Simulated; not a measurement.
# H-GeGe-H chair bilayer (AA) in a perpendicular field, part 2 of 3

Aim: how the H-GeGe-H chair bilayer (AA) screens a field along its normal, and what the field does to its bands. A positive field points along +c.

Plane-wave DFT, PBE-D3(BJ), built-in PAW (the session's first sound run).

So far. Step 2 (Relaxation): The lattice constant a goes from 3.960 to 4.046 Å.

### 3. Atoms held, field 0, start network

A sawtooth potential applies the field, turning back in the middle of the vacuum. With the dipole correction the typed value is the field outside the slab. The induced dipole is small, so the SCF threshold is tight.

The cell differs from the one that the last finished run ended in (c 50.840 → 26.695 Å).

Input file input.yaml:

```yaml
crystal:
  lattice:
    - [4.0458113673, 0.0, 0.0]
    - [-2.0229056836, 3.503775423, 0.0]
    - [0.0, 0.0, 26.6946300942]
  atoms:
    - { symbol: H, position: [0.6666666667, 0.3333333333, 0.3371464586] }
    - { symbol: Ge, position: [0.6666666667, 0.3333333333, 0.3952334657] }
    - { symbol: Ge, position: [0.3333333333, 0.6666666667, 0.4228055136] }
    - { symbol: H, position: [0.3333333333, 0.6666666667, 0.4807549519] }
    - { symbol: H, position: [0.6666666667, 0.3333333333, 0.5192450481] }
    - { symbol: Ge, position: [0.6666666667, 0.3333333333, 0.5771944864] }
    - { symbol: Ge, position: [0.3333333333, 0.6666666667, 0.6047665343] }
    - { symbol: H, position: [0.3333333333, 0.6666666667, 0.6628535414] }
kpoints:
  mp_grid: { grid: [12, 12, 1] }
  band_path:
    path: [[0, 0, 0], [0.5, 0, 0], [0.33333333, 0.33333333, 0], [0, 0, 0]]
    npoints: 16
hamiltonian:
  xc: pbe
  dispersion: d3bj
scf:
  occupations: { method: fermi_dirac, width: 0.02585 }
  convergence: { dr2_threshold: 1.0e-10 }
efield:
  axis: 3
  dipole_correction: true
  ramp_position: 0.97
  ramp_width: 0.06
  amplitude: 0
output:
  dos: { projected: true, e_range: [-6, 5] }
  bader: true
  write_potential: true
  write_density: true
  volumetric_format: npy
  elf: true
```

Started as:

```console
$ dft run input.yaml --threads 4 --pin off --max-ram 6144MiB --backend cpu --events-out ev --progress --plain --runs-dir out
```

Numbers of over 12 decimals in the logs are rounded to 6 here.

The log of the run:

```text
[...]
Crystal: 8 atoms, lattice volume = 378.413 Å³
Basis set: ecut = 420 eV, 7385 PW (Γ)
Bands: 38, of which v1, the nominal top of the filled ones, is band 30 counted from 1 (29 counted from 0)
Symmetry: 6 space group operations
k-points: 19 of 144 (time reversal used)
[...]
SCF iter   1: F=—  HF=-17243.448174 eV  |F-HF|=—  |Δ(HF+E_count)|=         —  Δρ=1.20e-3  dr2=3.64e-2  ethr=1.77e-3  p=-0.000 e·Å  D=-7.99e-17 V/Å  ΔV_dip=0.00 eV  dr2_dipole=8.22e-14  V_vac-E_F(+/−)=4.74/4.74 eV  ⟨swp⟩=7.1  Hψ=3146  notcnv=0  defer=4
efield: sawtooth ramp at fractional position 0.9700 (set: `efield.ramp_position`, or a place that a band, a saddle search or an elastic batch's reference lends), width 0.0600; the density the first Hamiltonian is built on has a dipole p = -0.000 e·Å; the dipole correction subtracts the counter field D = -7.99e-17 V/Å, which shifts the + side's vacuum level by +0.00 eV against the − side's; the planar-averaged density in the ramp window peaks in size at 3.3e-6 e/Å³
[...]
SCF iter   2: F=—  HF=-17243.445839 eV  |F-HF|=—  |Δ(HF+E_count)|=   2.34e-3  Δρ=1.14e-3  dr2=2.40e-2  ethr=6.07e-5  p=0.000 e·Å  D=4.54e-7 V/Å  ΔV_dip=-0.00 eV  dr2_dipole=2.46e-12  V_vac-E_F(+/−)=4.40/4.40 eV  ⟨swp⟩=4.3  Hψ=1656  notcnv=0  defer=49
[...]
SCF iter  11: F=-17243.442620 eV  HF=-17243.442620 eV  |F-HF|=1.09e-11  |Δ(HF+E_count)|=  1.46e-11  Δρ=3.82e-8  dr2=1.48e-11  ethr=1.00e-12  p=0.000 e·Å  D=2.60e-7 V/Å  ΔV_dip=-0.00 eV  dr2_dipole=1.89e-12  V_vac-E_F(+/−)=4.39/4.39 eV  ⟨swp⟩=1.3  Hψ=1571  notcnv=0
SCF 1 converged in 11 iterations: F = -17243.442620 eV  dr2 = 1.48e-11
[...]
NSCF: frozen V_eff on 49 k-points
efield: sawtooth ramp at fractional position 0.9700 (kept from the solve that this one continues, or follows in the run), width 0.0600; the density the first Hamiltonian is built on has a dipole p = 0.000 e·Å; the dipole correction subtracts the counter field D = 2.60e-7 V/Å, which shifts the + side's vacuum level by -0.00 eV against the − side's; the planar-averaged density in the ramp window peaks in size at 7.0e-7 e/Å³
[...]
SCF converged after 11 iterations
Free energy (F): -17243.442620 eV
[...]
Internal energy: -17243.442620 eV  (E = F + TS)
E sigma→0 (E₀):  -17243.442620 eV
Fermi energy:    -1.141989 eV
Dipole field:    D = -0.000001 V/Å  (p = -0.000002 e·Å, saw-weighted, corrected)
Work function:   Φ+ = 4.3948 eV   Φ− = 4.3947 eV
Levels:          The Fermi level and band energies are counted from a zero that moves with the ramp; work functions are not
[...]
--- Band table (eV; the first three rows and the last of 19) ---
  k-point 0: bands = [... 26 lower, -1.6942, -1.6942, -1.6415, -1.6415, -0.6638, -0.3826, 2.2054, 2.4629, ... 4 higher]
  k-point 1: bands = [... 26 lower, -2.5722, -2.4299, -1.8526, -1.7979, 0.1896, 0.3203, 2.1210, 2.2892, ... 4 higher]
  k-point 2: bands = [... 26 lower, -3.7106, -3.3111, -2.2156, -2.1574, 0.7184, 0.8621, 2.1805, 2.5168, ... 4 higher]
  k-point 18: bands = [... 26 lower, -4.9599, -4.8720, -4.4719, -4.4719, 2.1371, 2.3411, 2.3411, 3.1948, ... 4 higher]
--- Bader charges: 8 sites ---
  site symbol  charge [e]  shift [e]
     0      H     -0.3024     0.0052
     1     Ge      0.3000     0.0052
     2     Ge      0.3042     0.0053
     3      H     -0.3019     0.0053
     4      H     -0.3019     0.0053
     5     Ge      0.3042     0.0053
     6     Ge      0.3000     0.0052
     7      H     -0.3024     0.0052
  estimated error of the sums over rays = 2.9e-4 e
```

It took 49 s on 4 threads of Arm Neoverse V1, shared host; peak memory 0.89 GiB; 3.2 min of CPU time.

Reading the cycles: dr2 is the Hartree energy of the density residual (eV), the measure of convergence; HF is the Harris–Foulkes estimate of the energy, which meets the free energy F at convergence.

This step gave:

```
gap on the k-mesh                  : 0.9777 eV
dipole along the normal            : -2.27e-6 e·Å
gap along the path                 : 0.9777 eV
smallest direct gap along the path : 0.9777 eV
ionisation energy, upper face      : 4.894 eV
electron affinity, upper face      : 3.917 eV
gap, the smaller of path and mesh  : 0.9777 eV
```

Running mean over a fixed 2.5 Å (it still follows the layers) of the planar mean; the ramp of the sawtooth is left out. Electron's electrostatic potential energy less the Fermi level against z:

```csv
z (Å),electron's electrostatic potential energy less the Fermi level (eV)
4,4.39
5,4.39
6,4.39
7,4.36
8,3.79
9,1.89
10,-3.08
11,-5.22
12,-2.35
13,1.74
14,0.844
15,-3.70
16,-5.09
17,-1.53
18,2.86
19,4.06
20,4.38
21,4.39
22,4.39
23,4.39
```

The density of states has structure finer than the step of the table below, so its rows give means over 0.2 eV, whole bins alone (the curve runs from -6 to 2.46 eV). Peaks (eV: height): -4.24: 5.26, -3.77: 9.11, -3.44: 9.54, -3.35: 15.7, -3.19: 15.5, 2.02: 2.75.

Table of density of states by energy, zero at the Fermi level of the run, which the smearing sets inside the gap; means over each step:

energy (eV), density of states (states/eV a cell) and a bar:
```
     -4.8        0.0 
     -4.6        0.1 
     -4.4        3.1 ###########
     -4.2        2.9 ##########
     -4.0        1.1 ####
     -3.8        6.5 #######################
     -3.6        4.2 ##############
     -3.4        7.3 #########################
     -3.2        8.6 ##############################
     -3.0        4.4 ###############
     -2.8        3.4 ############
     -2.6        3.0 ##########
     -2.4        2.4 ########
     -2.2        3.0 ##########
     -2.0        2.7 #########
     -1.8        1.9 #######
     -1.6        1.5 #####
     -1.4        1.3 #####
     -1.2        1.1 ####
     -1.0        0.9 ###
     -0.8        0.7 ###
     -0.6        0.5 ##
     -0.4        0.0 
     -0.2        0.0 
      0.0        0.0 
      0.2        0.0 
      0.4        0.0 
      0.6        0.0 
      0.8        0.0 
      1.0        0.1 
      1.2        0.2 #
      1.4        0.7 ###
      1.6        1.7 ######
      1.8        2.4 ########
      2.0        2.7 #########
      2.2        2.3 ########
```

Projected DOS per atom over height of the atomic layer and energy from the Fermi level. Layers: H Ge Ge H H Ge Ge H from below.

Ten even steps from '0' (0.00 states/eV) to '9' (1.09 states/eV), each cell a mean:
```
04400440
05500550
02200220
00000000
00000000
00000000
00000000
00000000
01100110
02200220
03300330
05500550
05500550
15522551
69855896
38844883
37511573
04522540
00000000
00000000
00000000
00000000
```
Columns: height of the atomic layer (Å) from 9 to 17.7 (not evenly spaced); rows upwards: energy from the Fermi level (eV) from -5.96 to 2.41.

Electronic bands along the path, in eV, zero at the Fermi level of the run, which the smearing sets inside the gap:

```csv
point,band 27,band 28,band 29,band 30,band 31,band 32,band 33,band 34
Γ,-0.55,-0.55,-0.50,-0.50,0.48,0.76,3.35,3.60
halfway,-3.12,-2.64,-1.47,-1.41,1.67,1.92,3.41,4.01
M,-3.44,-3.19,-2.07,-2.01,1.36,1.44,3.11,3.51
halfway,-3.56,-3.22,-2.98,-2.94,2.84,2.99,3.46,3.62
K,-3.82,-3.73,-3.33,-3.33,3.28,3.48,3.48,4.34
halfway,-3.16,-2.83,-2.15,-2.04,3.12,3.18,3.30,3.39
Γ,-0.55,-0.55,-0.50,-0.50,0.48,0.76,3.35,3.60
```

Electrostatic potential energy in the ca plane at fractional y = 0.333, with atoms of H and Ge within 0.2 Å of it. With pseudopotentials it is smooth inside the atoms' cores, unlike the true potential.

Values in eV, 6 rows by 16 columns, each cell a mean:
```
  3   3   3   3   3   3   3   1 -10  -9   1   2   0 -12  -7   2
  3   3   3   3   3   3   1 -18 -29 -28   0  -1 -18 -33 -22   1
  3   3   3   3   3   3   2 -10 -25 -24   0   0 -11 -30 -18   2
  3   3   3   3   3   3   3   2  -5  -5   1   3   1  -6  -3   2
  3   3   3   3   3   3   3   3   1  -2   0   3   3   1  -3   1
  3   3   3   3   3   3   3   3   1  -2   0   3   2   0  -2   1
```
Columns run along c (16.0 Å, from fractional 0.07 to 0.67 of the cell; values clipped at the 3rd and 97th percentile), rows up along a (4.0 Å). Atoms in or near the plane, at fractional coordinates: H at (0.34, 0.67), Ge at (0.40, 0.67), H at (0.52, 0.67), Ge at (0.58, 0.67).

ELF in the ca plane at fractional y = 0.333, with atoms of H and Ge within 0.2 Å of it. It is the smooth field of the valence electrons, not physical close to the nuclei.

Ten even steps from '0' (0.00 × 1e-1) to '9' (9.99 × 1e-1), each cell a mean:
```
00000000000000013677643346652100144334566310
00000000000000157999984323453001798532345310
00000000000000379999995101343005999620024310
00000000000001379999995100243006999610023310
00000000000000379999995201343004999620134310
00000000000000147999974334553001688533345310
00000000000000002566533456652100133334665310
00000000000000000011101356542110000135664322
00000000000000000000001245432232000024543324
00000000000000000000001245432232000024543323
00000000000000000011111356642110000135665322
```
Columns run along c (16.0 Å, from fractional 0.07 to 0.67 of the cell), rows up along a (4.0 Å). Atoms in or near the plane, at fractional coordinates: H at (0.34, 0.67), Ge at (0.40, 0.67), H at (0.52, 0.67), Ge at (0.58, 0.67).

Valence density in the ca plane at fractional y = 0.333, with atoms of H and Ge within 0.2 Å of it. It is the smooth field of the valence electrons, not physical close to the nuclei.

Values in e/Å³, 6 rows by 16 columns, each cell a mean:
```
 0  0  0  0  0  0  0  0  0  0  0  0  0  1  0  0
 0  0  0  0  0  0  0  1  9  8  0  0  1 14  3  0
 0  0  0  0  0  0  0  1  5  4  0  0  1  7  2  0
 0  0  0  0  0  0  0  0  0  0  0  0  0  0  0  0
 0  0  0  0  0  0  0  0  0  0  0  0  0  0  0  0
 0  0  0  0  0  0  0  0  0  0  0  0  0  0  0  0
```
Columns run along c (16.0 Å, from fractional 0.07 to 0.67 of the cell), rows up along a (4.0 Å). Atoms in or near the plane, at fractional coordinates: H at (0.34, 0.67), Ge at (0.40, 0.67), H at (0.52, 0.67), Ge at (0.58, 0.67).

The gap is 0.98 eV, with the valence edge 4.89 eV and the conduction edge 3.92 eV under the upper vacuum level.

### 4. Atoms held, field 0.05 V/Å

input.yaml: that of step 3 with these lines changed.

```diff
@@ -30,6 +30,4 @@
   ramp_width: 0.06
-  amplitude: 0
+  amplitude: 0.05
 output:
-  dos: { projected: true, e_range: [-6, 5] }
-  bader: true
   write_potential: true
@@ -37,2 +35 @@
   volumetric_format: npy
-  elf: true
```

The log of the run:

```text
[...]
Crystal: 8 atoms, lattice volume = 378.413 Å³
Basis set: ecut = 420 eV, 7385 PW (Γ)
Bands: 38, of which v1, the nominal top of the filled ones, is band 30 counted from 1 (29 counted from 0)
Symmetry: 6 space group operations
k-points: 19 of 144 (time reversal used)
[...]
k-point 0: bands = [... 26 lower, -1.7081, -1.7081, -1.6277, -1.6277, -0.6670, -0.3797, 2.1731, 2.4480, ... 4 higher]
  k-point 1: bands = [... 26 lower, -2.5778, -2.4244, -1.8662, -1.7845, 0.1829, 0.3267, 2.0997, 2.2990, ... 4 higher]
  k-point 2: bands = [... 26 lower, -3.7092, -3.3100, -2.2287, -2.1445, 0.7120, 0.8681, 2.1680, 2.5207, ... 4 higher]
  k-point 18: bands = [... 26 lower, -4.9695, -4.8626, -4.4817, -4.4588, 2.1360, 2.3388, 2.3414, 3.1952, ... 4 higher]
[key lines of the parts left out:]
SCF converged after 12 iterations
Free energy (F): -17243.443352 eV
Fermi energy:    -1.137747 eV
Dipole field:    D = 0.013986 V/Å  (p = 0.029248 e·Å, saw-weighted, corrected)
```

The job ended after 18 s (4 threads; peak memory 0.8 GiB).

The dipole is 0.0292 e·Å, and the gap 0.961 eV.

### 5. Atoms held, field -0.05 V/Å

input.yaml: that of step 4 with these lines changed.

```diff
@@ -30,3 +30,3 @@
   ramp_width: 0.06
-  amplitude: 0.05
+  amplitude: -0.05
 output:
```

The log of the run:

```text
[...]
Crystal: 8 atoms, lattice volume = 378.413 Å³
Basis set: ecut = 420 eV, 7385 PW (Γ)
Bands: 38, of which v1, the nominal top of the filled ones, is band 30 counted from 1 (29 counted from 0)
Symmetry: 6 space group operations
k-points: 19 of 144 (time reversal used)
[...]
k-point 0: bands = [... 26 lower, -1.7081, -1.7081, -1.6277, -1.6277, -0.6670, -0.3797, 2.1731, 2.4480, ... 4 higher]
  k-point 1: bands = [... 26 lower, -2.5778, -2.4244, -1.8662, -1.7845, 0.1829, 0.3267, 2.0997, 2.2990, ... 4 higher]
  k-point 2: bands = [... 26 lower, -3.7092, -3.3100, -2.2287, -2.1445, 0.7120, 0.8681, 2.1680, 2.5207, ... 4 higher]
  k-point 18: bands = [... 26 lower, -4.9695, -4.8626, -4.4817, -4.4588, 2.1360, 2.3388, 2.3414, 3.1952, ... 4 higher]
[key lines of the parts left out:]
SCF converged after 12 iterations
Free energy (F): -17243.443352 eV
Fermi energy:    -1.137747 eV
Dipole field:    D = -0.013986 V/Å  (p = -0.029248 e·Å, saw-weighted, corrected)
```

Elapsed: 18 s, on 4 threads; peak memory 0.8 GiB; 70 s of CPU time.

The dipole is -0.0292 e·Å, and the gap 0.961 eV.

### 6. Atoms held, field 0.1 V/Å

input.yaml: that of step 5 with these lines changed.

```diff
@@ -28,5 +28,5 @@
   dipole_correction: true
-  ramp_position: 0.97
-  ramp_width: 0.06
-  amplitude: -0.05
+  ramp_position: 0.9255
+  ramp_width: 0.1491
+  amplitude: 0.1
 output:
```

The log of the run:

```text
[...]
Crystal: 8 atoms, lattice volume = 378.413 Å³
Basis set: ecut = 420 eV, 7385 PW (Γ)
Bands: 38, of which v1, the nominal top of the filled ones, is band 30 counted from 1 (29 counted from 0)
Symmetry: 6 space group operations
k-points: 19 of 144 (time reversal used)
[...]
k-point 0: bands = [... 26 lower, -1.7346, -1.7346, -1.6021, -1.6021, -0.6764, -0.3713, 2.0954, 2.4209, ... 4 higher]
  k-point 1: bands = [... 26 lower, -2.5925, -2.4101, -1.8924, -1.7591, 0.1655, 0.3429, 2.0455, 2.3164, ... 4 higher]
  k-point 2: bands = [... 26 lower, -3.7051, -3.3070, -2.2544, -2.1196, 0.6951, 0.8837, 2.1323, 2.5302, ... 4 higher]
  k-point 18: bands = [... 26 lower, -4.9915, -4.8415, -4.4884, -4.4429, 2.1327, 2.3344, 2.3395, 3.1963, ... 4 higher]
[key lines of the parts left out:]
SCF converged after 12 iterations
Free energy (F): -17243.445545 eV
Fermi energy:    -1.130148 eV
Dipole field:    D = 0.027973 V/Å  (p = 0.058497 e·Å, saw-weighted, corrected)
```

Wall time 18 s (4 threads); peak memory 0.8 GiB.

The dipole is 0.0585 e·Å, and the gap 0.926 eV.

### 7. Atoms held, field 0.2 V/Å

input.yaml: that of step 6 with these lines changed.

```diff
@@ -30,3 +30,3 @@
   ramp_width: 0.1491
-  amplitude: 0.1
+  amplitude: 0.2
 output:
```

The log of the run:

```text
[...]
Crystal: 8 atoms, lattice volume = 378.413 Å³
Basis set: ecut = 420 eV, 7385 PW (Γ)
Bands: 38, of which v1, the nominal top of the filled ones, is band 30 counted from 1 (29 counted from 0)
Symmetry: 6 space group operations
k-points: 19 of 144 (time reversal used)
[...]
k-point 0: bands = [... 26 lower, -1.7941, -1.7941, -1.5455, -1.5455, -0.7095, -0.3418, 1.8666, 2.3608, ... 4 higher]
  k-point 1: bands = [... 26 lower, -2.6363, -2.3677, -1.9517, -1.7027, 0.1156, 0.3888, 1.8696, 2.3014, ... 4 higher]
  k-point 2: bands = [... 26 lower, -3.6894, -3.2948, -2.3134, -2.0635, 0.6452, 0.9287, 2.0006, 2.5457, ... 4 higher]
  k-point 18: bands = [... 26 lower, -5.0334, -4.7886, -4.4922, -4.4032, 2.1197, 2.3199, 2.3297, 3.2009, ... 4 higher]
[key lines of the parts left out:]
SCF converged after 12 iterations
Free energy (F): -17243.454320 eV
Fermi energy:    -1.118441 eV
Dipole field:    D = 0.055954 V/Å  (p = 0.117014 e·Å, saw-weighted, corrected)
```

Elapsed: 18 s, on 4 threads; peak memory 0.8 GiB; 71 s of CPU time.

The dipole is 0.117 e·Å, and the gap 0.836 eV.

### 8. Atoms held, field 0.3 V/Å

input.yaml: that of step 7 with these lines changed.

```diff
@@ -28,6 +28,8 @@
   dipole_correction: true
-  ramp_position: 0.9255
-  ramp_width: 0.1491
-  amplitude: 0.2
+  ramp_position: 0.9228
+  ramp_width: 0.1545
+  amplitude: 0.3
 output:
+  dos: { projected: true, e_range: [-6, 5] }
+  bader: true
   write_potential: true
@@ -35 +37,2 @@
   volumetric_format: npy
+  elf: true
```

The log of the run:

```text
[...]
Crystal: 8 atoms, lattice volume = 378.413 Å³
Basis set: ecut = 420 eV, 7385 PW (Γ)
Bands: 38, of which v1, the nominal top of the filled ones, is band 30 counted from 1 (29 counted from 0)
Symmetry: 6 space group operations
k-points: 19 of 144 (time reversal used)
[...]
--- Bader charges: 8 sites ---
  site symbol  charge [e]  shift [e]
     0      H     -0.3195     0.0051
     1     Ge      0.2961     0.0052
     2     Ge      0.3083     0.0053
     3      H     -0.2901     0.0054
     4      H     -0.3135     0.0053
     5     Ge      0.3001     0.0053
     6     Ge      0.3038     0.0052
     7      H     -0.2852     0.0052
  estimated error of the sums over rays = 4.1e-4 e
[key lines of the parts left out:]
SCF converged after 12 iterations
Free energy (F): -17243.468949 eV
Fermi energy:    -1.112563 eV
Dipole field:    D = 0.083953 V/Å  (p = 0.175567 e·Å, saw-weighted, corrected)
```

Wall time 48 s (4 threads); peak memory 0.87 GiB.

The dipole is 0.176 e·Å, and the gap 0.733 eV.

### 9. Response, atoms held

This step: plane-wave DFT, PBE-D3(BJ), built-in PAW; response to a field along the normal, atoms held.

The dipoles give the slope, and the difference of two potentials shows where the field is screened.

This step gave:

* equivalent conductor thickness p/(ε₀AE): 7.467 Å
* distance between the outer atoms: 8.695 Å

Table of dipole of the cell by applied field:

```csv
applied field (V/Å),dipole of the cell (e·Å)
-0.050,-0.0292
0.000,-2.3e-6
0.050,0.0292
0.100,0.0585
0.200,0.117
0.300,0.176
```

Local field over the applied field, running mean. From the potentials at -0.05 and 0.05 V/Å; running mean over 2.5 Å. Table of local field over applied field by z:

```csv
z (Å),local field over applied field
5,1.000
6,0.996
7,0.962
8,0.790
9,0.504
10,0.201
11,0.130
12,0.223
13,0.367
14,0.345
15,0.170
16,0.130
17,0.281
18,0.595
19,0.864
20,0.980
21,0.998
22,1.000
```

Electrons, planar mean, per unit field. Induced electron density against z:

```csv
z (Å),induced electron density (e/Å³ per V/Å)
4.5,3.9e-7
5.0,1.4e-6
5.5,4.8e-6
6.0,1.7e-5
6.5,5.5e-5
7.0,1.7e-4
7.5,5.1e-4
8.0,0.00131
8.5,0.00269
9.0,0.00279
9.5,5.1e-4
10.0,0.00119
10.5,0.00202
11.0,-2.9e-4
11.5,-0.00234
12.0,-7.3e-4
12.5,-8.1e-4
13.0,-0.00147
13.5,7.8e-4
14.0,0.00135
14.5,4.2e-4
15.0,0.00196
15.5,0.00130
16.0,-0.00111
16.5,-0.00205
17.0,-3.2e-4
17.5,-0.00183
18.0,-0.00311
18.5,-0.00181
19.0,-7.4e-4
19.5,-2.7e-4
20.0,-8.7e-5
20.5,-2.7e-5
21.0,-7.9e-6
21.5,-2.2e-6
22.0,-6.4e-7
22.5,-1.8e-7
```

The smaller of the gaps on the path and on the k-mesh, counted as 0 under 0.03 eV. The gap by applied field:

```csv
applied field (V/Å),gap (eV)
-0.050,0.961
0.000,0.978
0.050,0.961
0.100,0.926
0.200,0.836
0.300,0.733
```

By hand: between -0.05 and 0.05 V/Å the dipole changes by 0.05850 e·Å, a slope of 0.5850 e·Å²/V. A perfect conductor of thickness t has p = ε₀AEt, so t = 180.95 × 0.5850 / 14.176 = 7.47 Å (e/ε₀ = 180.95 V·Å, A in Å²).

The induced dipole is that of a conductor 7.47 Å thick.

(Continued in part 3 of 3.)

[Logs are printed without paths, hosts, clocks, repeated set-up lines and the standing remarks that a program may print on its own settings, such as how far it seeks lower states.]

[Hosts, paths, dates, database ids (printed as entryN), source tags and the programs' standing remarks are cut or masked in the printed files.]

[Maps of the electrostatic potential energy from the program leave out the sawtooth potential of an applied field or a dipole correction, so their vacuum need not be flat; planar profiles and work functions include it.]
